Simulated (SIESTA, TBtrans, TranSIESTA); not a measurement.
# Transport through V chain with one bond drawn out by 0.9 Å, part 3 of 5

Aim: the current through V chain with one bond drawn out by 0.9 Å as the bias grows, with the potential solved under bias. The current runs along the third cell vector; the first and last atoms are layers of the leads.

SIESTA 5.4.2, TranSIESTA 5.4.2 and TBtrans 5.4.2; PBE, numerical atomic orbitals (DZP), PseudoDojo norm-conserving files converted to PSML; Green functions with half-infinite leads (the session's first sound run).

So far, conductance (G₀): step 4 (transmission at zero bias) 1.02.

## Step 5: The open system under bias, bias 0.3 V

This step: PBE, numerical atomic orbitals (DZP), PseudoDojo norm-conserving files converted to PSML; open system by non-equilibrium Green functions (TranSIESTA 5.4.2).

The lower lead's level is set to +0.15 eV and the upper one's to -0.15 eV. The run starts from the density of the voltage before, since a large jump in bias often fails to converge.

The input, DEV.fdf:

```
SystemLabel DEV
NumberOfAtoms 12
NumberOfSpecies 1
%block ChemicalSpeciesLabel
  1 23 V
%endblock ChemicalSpeciesLabel
LatticeConstant 1.0 Ang
%block LatticeVectors
  9.000000 0.000000 0.000000
  0.000000 9.000000 0.000000
  0.000000 0.000000 27.300000
%endblock LatticeVectors
AtomicCoordinatesFormat Ang
%block AtomicCoordinatesAndAtomicSpecies
  4.500000 4.500000 1.100000 1
  4.500000 4.500000 3.300000 1
  4.500000 4.500000 5.500000 1
  4.500000 4.500000 7.700000 1
  4.500000 4.500000 9.900000 1
  4.500000 4.500000 12.100000 1
  4.500000 4.500000 15.200000 1
  4.500000 4.500000 17.400000 1
  4.500000 4.500000 19.600000 1
  4.500000 4.500000 21.800000 1
  4.500000 4.500000 24.000000 1
  4.500000 4.500000 26.200000 1
%endblock AtomicCoordinatesAndAtomicSpecies
%block DM.InitSpin
  1 2.00
  2 2.00
  3 2.00
  4 2.00
  5 2.00
  6 2.00
  7 2.00
  8 2.00
  9 2.00
  10 2.00
  11 2.00
  12 2.00
%endblock DM.InitSpin
XC.Functional GGA
XC.Authors PBE
PAO.BasisSize DZP
PAO.EnergyShift 0.01 Ry
PAO.SplitNorm 0.15
Mesh.Cutoff 300 Ry
ElectronicTemperature 300 K
Spin polarized
MaxSCFIterations 120
SCF.MustConverge true
SCF.DM.Tolerance 0.002
SCF.H.Tolerance 0.03 eV
TS.SCF.DM.Tolerance 0.0001
TS.SCF.H.Tolerance 3.675e-04 Ry
SCF.Mixer.Method Pulay
SCF.Mixer.Weight 0.05
SCF.Mixer.History 4
WriteMullikenPop 1
%block kgrid.MonkhorstPack
  1 0 0 0.0
  0 1 0 0.0
  0 0 6 0.0
%endblock kgrid.MonkhorstPack
%block TS.Elecs
  Left
  Right
%endblock TS.Elecs
%block TS.Elec.Left
  HS ELEC.TSHS
  DM-init bulk
  chemical-potential Left
  semi-inf-direction -A3
  electrode-position 1
  bulk true
  Eta 0.0001 eV
  Out-of-core true
  tbt.Out-of-core false
%endblock TS.Elec.Left
%block TS.Elec.Right
  HS ELEC.TSHS
  DM-init bulk
  chemical-potential Right
  semi-inf-direction +A3
  electrode-position end -1
  bulk true
  Eta 0.0001 eV
  Out-of-core true
  tbt.Out-of-core false
%endblock TS.Elec.Right
%block TS.ChemPots
  Left
  Right
%endblock TS.ChemPots
%block TS.ChemPot.Left
  mu V/2
  contour.eq
    begin
      C-Left
      T-Left
    end
%endblock TS.ChemPot.Left
%block TS.Contour.C-Left
  part circle
  from -90.0 eV + V/2 to -10 kT + V/2
  points 40
  method g-legendre
%endblock TS.Contour.C-Left
%block TS.Contour.T-Left
  part tail
  from prev to inf
  points 10
  method g-fermi
%endblock TS.Contour.T-Left
%block TS.ChemPot.Right
  mu -V/2
  contour.eq
    begin
      C-Right
      T-Right
    end
%endblock TS.ChemPot.Right
%block TS.Contour.C-Right
  part circle
  from -90.0 eV - V/2 to -10 kT - V/2
  points 40
  method g-legendre
%endblock TS.Contour.C-Right
%block TS.Contour.T-Right
  part tail
  from prev to inf
  points 10
  method g-fermi
%endblock TS.Contour.T-Right
TS.Elecs.Neglect.Principal true
TS.Contours.Eq.Pole 2.5 eV
%block TS.Contours.nEq
  neq
%endblock TS.Contours.nEq
%block TS.Contour.nEq.neq
  part line
  from -|V|/2 - 5 kT to |V|/2 + 5 kT
  delta 0.02 eV
  method mid-rule
%endblock TS.Contour.nEq.neq
SaveElectrostaticPotential true
DM.UseSaveDM true
SolutionMethod transiesta
TS.Voltage 0.3 eV
TS.SCF.dQ.Converge false
TS.Contours.nEq.Eta 0.005 eV
```

Launch:

```console
$ OMP_NUM_THREADS=1 mpirun -n 4 siesta DEV.fdf > main.scf0.3.out
```

The log of the run:

```text
[set-up: chosen lines alone; mixer, timer, moment and ruler lines and repeats of a warning are left out throughout]
                           *  WELCOME TO SIESTA  *
reinit: Reading from file DEV.fdf
reinit: System Label: DEV
Semicore shell(s) with  8 electrons included in the valence for V
# WARNING: This information might be incomplete!
siesta: System type = chain
initatomlists: Number of atoms, orbitals, and projectors:     12   228   216
redata: Spin configuration                          = collinear
redata: Mesh Cutoff                                 =   300.0000 Ry
redata: Max. number of SCF Iter                     =      120
Total number of electrons:   156.000000
siesta: k-grid: Number of k-points = 4
ts: Voltage                                         =    0.3000 Volts
ts: Electronic temperature                          =  300.000000 K
ts: Solution method                                 =    BTD
ts:           >> Electrodes <<
ts: >> Left
ts:   Semi-infinite direction for electrode         = negative wrt. E3
ts:   Chemical shift                                =    0.150000 eV
ts:   Electronic temperature                        =  300.000000 K
ts:   Bulk H, S in electrode region                 =    T
ts: >> Right
ts:   Semi-infinite direction for electrode         = positive wrt. E3
ts:   Chemical shift                                =   -0.150000 eV
ts:   Electronic temperature                        =  300.000000 K
ts:   Bulk H, S in electrode region                 =    T
ts:            >> Residual contour <<
ts:    Number of poles                              =   16
ts:    Number of poles                              =   16
ts:          >> Equilibrium contour <<
ts:         >> non-Equilibrium contour <<
 Left principal cell is perfect!
 Right principal cell is perfect!
Attempting to read DM, EDM from TSDE file... Succeeded...
                     *  WELCOME TO TRANSIESTA  *
InitMesh: MESH = 96 x 96 x 288 = 2654208
InitMesh: Mesh cutoff (required, used) =   300.000   307.583 Ry
[...]
transiesta: Charge distribution, target =    156.00000
Total charge                  [Q]  :     87.83436     68.14386    155.97821
Device                        [D]  :     29.13796     22.05096
Left                          [E1] :    28.70102     22.26520
Left                 / device [C1] :     0.36478      0.54677
Right                         [E2] :    28.70102     22.26520
Right                / device [C2] :     0.36477      0.54677
Other                         [O]  :      0.56482      0.46897
Excess charge                [dQ]  : -2.17892E-02
ts-q:         D        E1        C1        E2        C2         dQ    Qup-Qdn
ts-q:    51.326    50.966     1.058    50.966     0.538 -0.112E+00  0.196E+02
[...]
iscf     Eharris(eV)        E_KS(eV)     FreeEng(eV)     dDmax    Ef(eV) dHmax(eV)
ts-scf:    1   -30875.631923   -30884.932048   -30884.932048  0.144015 -3.134239  6.815772
ts-q:    51.522    50.966     0.360    50.966     1.122 -0.309E-01  0.197E+02
ts-scf:    2   -30847.254726   -30878.165527   -30878.165527  0.269473 -3.134239 14.415969
ts-q:    51.116    50.966     0.973    50.966     0.907 -0.386E-01  0.197E+02
ts-scf:    3   -30894.629725   -30891.936916   -30891.936916  0.231576 -3.134239  1.777536
ts-q:    51.219    50.966     0.963    50.966     0.920  0.682E-01  0.198E+02
ts-scf:    4   -30892.377426   -30892.212588   -30892.212588  0.053201 -3.134239  0.559411
ts-q:    51.174    50.966     0.951    50.966     0.910  0.172E-02  0.197E+02
ts-scf:    5   -30891.061888   -30891.645669   -30891.645669  0.007599 -3.134239  0.265938
ts-q:    51.186    50.966     0.941    50.966     0.902 -0.386E-02  0.197E+02
ts-scf:    6   -30890.785276   -30891.216283   -30891.216283  0.003466 -3.134239  0.169073
ts-q:    51.193    50.966     0.929    50.966     0.890 -0.213E-01  0.197E+02
ts-scf:    7   -30890.092357   -30890.656364   -30890.656364  0.004698 -3.134239  0.100923
ts-q:    51.195    50.966     0.926    50.966     0.892 -0.216E-01  0.197E+02
ts-scf:    8   -30890.558377   -30890.607534   -30890.607534  0.003375 -3.134239  0.053571
[... cut ...]
[...]
ts-q:    51.194    50.966     0.943    50.966     0.875 -0.222E-01  0.197E+02
ts-scf:   33   -30890.673566   -30890.673778   -30890.673778  0.000778 -3.134239  0.005203
ts-q:    51.194    50.966     0.945    50.966     0.873 -0.219E-01  0.197E+02
ts-scf:   34   -30890.681903   -30890.677818   -30890.677818  0.001315 -3.134239  0.006794
ts-q:    51.194    50.966     0.946    50.966     0.872 -0.220E-01  0.197E+02
ts-scf:   35   -30890.676325   -30890.677083   -30890.677083  0.000379 -3.134239  0.005963
ts-q:    51.194    50.966     0.947    50.966     0.871 -0.223E-01  0.197E+02
ts-scf:   36   -30890.674781   -30890.675956   -30890.675956  0.000635 -3.134239  0.008006
ts-q:    51.194    50.966     0.948    50.966     0.869 -0.220E-01  0.197E+02
ts-scf:   37   -30890.680771   -30890.678346   -30890.678346  0.000688 -3.134239  0.006006
ts-q:    51.194    50.966     0.948    50.966     0.870 -0.221E-01  0.197E+02
ts-scf:   38   -30890.679039   -30890.678698   -30890.678698  0.000123 -3.134239  0.005994
ts-q:    51.194    50.966     0.949    50.966     0.869 -0.221E-01  0.197E+02
ts-scf:   39   -30890.679380   -30890.679038   -30890.679038  0.000451 -3.134239  0.004962
ts-q:    51.194    50.966     0.949    50.966     0.868 -0.220E-01  0.197E+02
ts-scf:   40   -30890.685093   -30890.682057   -30890.682057  0.000597 -3.134239  0.004641
ts-q:    51.194    50.966     0.950    50.966     0.868 -0.220E-01  0.197E+02
ts-scf:   41   -30890.681752   -30890.681908   -30890.681908  0.000169 -3.134239  0.004062
ts-q:    51.194    50.966     0.949    50.966     0.869 -0.222E-01  0.197E+02
ts-scf:   42   -30890.677990   -30890.679967   -30890.679967  0.000212 -3.134239  0.005141
ts-q:    51.194    50.966     0.949    50.966     0.868 -0.220E-01  0.197E+02
ts-scf:   43   -30890.684548   -30890.682242   -30890.682242  0.000379 -3.134239  0.004623
ts-q:    51.194    50.966     0.949    50.966     0.868 -0.220E-01  0.197E+02
ts-scf:   44   -30890.681784   -30890.682009   -30890.682009  0.000152 -3.134239  0.003469
ts-q:    51.194    50.966     0.949    50.966     0.869 -0.221E-01  0.197E+02
ts-scf:   45   -30890.680392   -30890.681207   -30890.681207  0.000334 -3.134239  0.003980
ts-q:    51.194    50.966     0.949    50.966     0.869 -0.220E-01  0.197E+02
ts-scf:   46   -30890.682205   -30890.681703   -30890.681703  0.000080 -3.134239  0.003630
SCF Convergence by DM+H criterion
max |DM_out - DM_in|         :     0.0000804477
max |H_out - H_in|      (eV) :     0.0036297333
     Q(TS) - Q(dev)          :    -0.0220489944
SCF cycle converged after 46 iterations
[...]
siesta: E_KS(eV) =           -24033.7383
[...]
Max    2.447420    constrained
[...]
Max    2.447420    constrained
[...]
transiesta: Charge distribution, target =    156.00000
Total charge                  [Q]  :     87.83667     68.14128    155.97795
Device                        [D]  :     29.14433     22.04962
Left                          [E1] :    28.70102     22.26520
Left                 / device [C1] :     0.41305      0.53604
Right                         [E2] :    28.70102     22.26520
Right                / device [C2] :     0.31244      0.55626
Other                         [O]  :      0.56482      0.46897
Excess charge                [dQ]  : -2.20490E-02
[...]
siesta: Final energy (eV):
siesta:  Band Struct. =   -4781.353713
siesta:       Kinetic =   10236.476433
siesta:       Hartree =   19093.072385
siesta:         Edftu =       0.000000
siesta:       Eso     =       0.000000
siesta:    Ext. field =       0.000000
siesta:         Exch. =   -3523.204661
siesta:         Corr. =    -214.251630
siesta:     Bulk bias =       0.000000
siesta:   Exch.-corr. =   -3737.456291
siesta:  Ion-electron =  -49434.748253
siesta:       Ion-ion =    -191.082560
siesta:       Ekinion =       0.000000
siesta: D3 dispersion =       0.000000
siesta:         Total =  -24033.738286
ts:         E-dN  =       0.197838
ts:     Band Stru =   -1600.266451
ts:       Kinetic =    3430.380331
ts:      Ion-elec =  -49485.595568
ts:         Total =  -30890.681703
siesta:         Fermi =      -3.134239
siesta: Atomic forces (eV/Ang):
siesta:      1    0.000000   -0.000000   -0.137531
siesta:      2   -0.000000    0.000000   -0.020648
siesta:      3   -0.000000   -0.000000   -0.444979
siesta:      4   -0.000000    0.000000   -0.540216
siesta:      5    0.000000   -0.000000    1.346619
siesta:      6    0.000000    0.000000   -0.928397
siesta:      7   -0.000000   -0.000000    0.722557
siesta:      8   -0.000000   -0.000000   -2.447420
siesta:      9    0.000000    0.000000    1.852822
siesta:     10   -0.000000   -0.000000    0.642078
siesta:     11   -0.000000   -0.000000    0.015654
siesta:     12   -0.000000    0.000000   -0.147055
siesta: ----------------------------------------
siesta:    Tot   -0.000000   -0.000000   -0.086516
[...]
WARNING: BASIS_ENTHALPY and BASIS_HARRIS_ENTHALPY files are deprecated. They will be removed in future releases.
[...]
Mulliken Atomic Populations:
Atom #   charge [q] valence [e]      Sz [e]  Species
     1     0.000000   13.000000    1.632917  V
     2     0.000015   12.999985    1.632914  V
     3     0.007264   12.992736    1.621321  V
     4     0.035067   12.964933    1.535097  V
     5    -0.113567   13.113567    0.237115  V
     6     0.074271   12.925729    3.251992  V
     7     0.074005   12.925995    3.217028  V
     8    -0.137548   13.137548    0.205167  V
     9     0.070187   12.929813    1.479648  V
    10     0.012322   12.987678    1.616331  V
    11     0.000033   12.999967    1.632937  V
    12    -0.000000   13.000000    1.632919  V
-------------------------------------------
 Total     0.022049               19.695387
[...]
dhscf: Vacuum level (max, mean) =   -0.043752   -0.244454 eV
[...]
Job completed
Job completed
```

Wall time 48 s (4 MPI ranks of Arm Neoverse V2, shared host); peak memory 1.1 GiB.

This step gave:

```yaml
excess_charge_of_the_open_region: -0.022 e
```

Electrostatic, mean over the points within 1.5 Å of the atoms' projections. The potential energy less that at 0 V, bias 0.3 V by z:

z (Å), potential energy less that at 0 V, bias 0.3 V (eV) and a bar from the least value:
```
        0      0.150 ###########################
        1      0.150 ###########################
        2      0.150 ###########################
        3      0.150 ###########################
        4      0.151 ###########################
        5      0.154 ###########################
        6      0.159 ############################
        7      0.170 ############################
        8      0.183 #############################
        9      0.190 ##############################
       10      0.137 ##########################
       11      0.108 ########################
       12      0.132 #########################
       13      0.046 ###################
       14     -0.026 #############
       15     -0.122 ######
       16     -0.107 #######
       17     -0.130 #####
       18     -0.184 #
       19     -0.195 
       20     -0.178 #
       21     -0.164 ##
       22     -0.157 ###
       23     -0.153 ###
       24     -0.152 ###
       25     -0.151 ###
       26     -0.151 ###
       27     -0.151 ###
```

Mulliken moment by atom:

```csv
atom,Mulliken moment (μB)
V1,1.63
V2,1.63
V3,1.62
V4,1.53
V5,0.24
V6,3.25
V7,3.22
V8,0.20
V9,1.48
V10,1.62
V11,1.63
V12,1.63
```

The open region is not held to a fixed charge; it ends 0.022 electron under neutrality, which is small.

## Step 6: Transmission and current under bias, bias 0.3 V

This step: PBE, numerical atomic orbitals (DZP), PseudoDojo norm-conserving files converted to PSML; open system by non-equilibrium Green functions (TBtrans 5.4.2).

The transmission is formed anew from the Hamiltonian under bias, and the current is its integral weighted by the difference of the leads' Fermi functions.

The input, TBT.fdf:

```
TS.Voltage 0.3 eV
%block TBT.k
  1 0 0 0.0
  0 1 0 0.0
  0 0 1 0.0
%endblock TBT.k
%block TBT.Contour.line
  from -2.0125 eV to 2.0125 eV
  delta 0.025 eV
  method mid-rule
%endblock TBT.Contour.line
TBT.T.Bulk true
TBT.DOS.Gf true
TBT.T.Eig 3
TBT.Elecs.Eta 0.0001 eV
TBT.DOS.A true
TBT.Current.Orb true
%include DEV.fdf
```

Launch:

```console
$ OMP_NUM_THREADS=1 mpirun -n 4 tbtrans TBT.fdf > main.tbt0.3.out
```

The log of the run:

```text
[set-up: chosen lines alone; mixer, timer, moment and ruler lines and repeats of a warning are left out throughout]
                           *  WELCOME TO TBtrans  *
reinit: Reading from file TBT.fdf
reinit: System Label: DEV
tbt: Number of transport k-points = 1
tbt: Electronic temperature (reference)             =  300.0000 K
tbt: Voltage                                        =    0.3000 Volts
tbt:           >> Electrodes <<
tbt: >> Left
tbt:   Chemical shift                               =    0.150000 eV
tbt:   Electronic temperature                       =  300.000000 K
tbt:   Electrode self-energy imaginary Eta          =  0.1000E-03 eV
tbt: >> Right
tbt:   Chemical shift                               =   -0.150000 eV
tbt:   Electronic temperature                       =  300.000000 K
tbt:   Electrode self-energy imaginary Eta          =  0.1000E-03 eV
ts:              >> TBtrans contour <<
 Left principal cell is perfect!
 Right principal cell is perfect!
Region (4): [A]-device
  [ 5 -- 8 ]
  [ 1 -- 4 ]
  [ 5 -- 7 ]
  [ 9 -- 12 ]
  [ 6 -- 8 ]
Region (3): [TRI] device region
tbt: [memory] sum of electrode and sparse: 1.084 MB
tbt: Estimated file size of DEV.TBT_UP.nc: 2.996 MB
[...]
Currents (ensure entire Fermi function window):
Left -> Right, V [V] / I [A]: 0.300000     V / 0.144564E-04 A
Left -> Right, V [V] / P [W]: 0.300000     V / -.217739E-05 W
[...]
tbt: Estimated file size of DEV.TBT_DN.nc: 2.996 MB
[...]
Currents (ensure entire Fermi function window):
Left -> Right, V [V] / I [A]: 0.300000     V / 0.945924E-05 A
Left -> Right, V [V] / P [W]: 0.300000     V / -.142483E-05 W
```

It took 4.2 s on 4 MPI ranks; peak memory 0.19 GiB.

Numbers from this step:

| Quantity | Value |
| --- | --- |
| transmission of spin up | 1.238 |
| transmission of spin down | 0.8112 |
| current | 2.39e-5 A, both spins |

Each spin; bias 0.3 V. Transmission against energy, zero at the mean Fermi level:

```csv
energy (eV),up,down
-2.000,0.957,0.297
-1.900,0.949,0.327
-1.800,0.949,0.369
-1.700,0.989,0.423
-1.600,1.14,0.491
-1.500,1.36,0.572
-1.400,1.53,0.663
-1.300,1.59,0.758
-1.275,1.59,0.782
-1.200,1.57,0.850
-1.100,1.50,0.927
-1.000,1.42,0.981
-0.900,1.35,0.997
-0.875,1.34,0.998
-0.800,1.30,0.991
-0.700,1.25,0.964
-0.600,1.22,0.941
-0.500,1.20,0.908
-0.400,1.33,0.878
-0.350,1.34,0.865
-0.300,1.33,0.853
-0.200,1.28,0.833
-0.100,1.25,0.819
0.000,1.24,0.811
0.100,1.24,0.809
0.200,1.24,0.812
0.300,1.26,0.819
0.400,1.28,0.832
0.500,1.32,0.850
0.600,1.38,0.874
0.700,1.45,0.905
0.750,1.46,0.925
0.800,1.40,0.948
0.900,0.997,1.00
1.000,0.988,1.05
1.100,0.977,1.08
1.200,0.967,1.07
1.300,0.957,1.04
1.400,0.949,1.03
1.500,0.942,1.04
1.600,0.937,1.07
1.700,0.935,1.10
1.800,0.936,1.13
1.900,0.942,1.17
2.000,0.957,1.21
```

The current is 23.9 μA for both spins, so I/V is 1.03 G0. TBtrans prints each spin apart. By hand: Landauer's sum over the window from -0.15 to 0.15 eV: T (mean of the spins) at five even points is 1.04, 1.03, 1.02, 1.02, 1.02, Simpson's rule gives a mean of 1.03, and I ≈ 77.48 µS × 1.03 × 0.3 V = 23.9 μA, with sharp Fermi edges.

(Continued in part 4 of 5.)

[Logs are printed without paths, hosts, clocks, repeated set-up lines and the standing remarks that a program may print on its own settings, such as how far it seeks lower states.]

[Hosts, paths, dates, database ids (printed as entryN), source tags and the programs' standing remarks are cut or masked in the printed files.]

[The hand estimate by Mott's formula is printed only where it lies within 25 % of the full integral.]
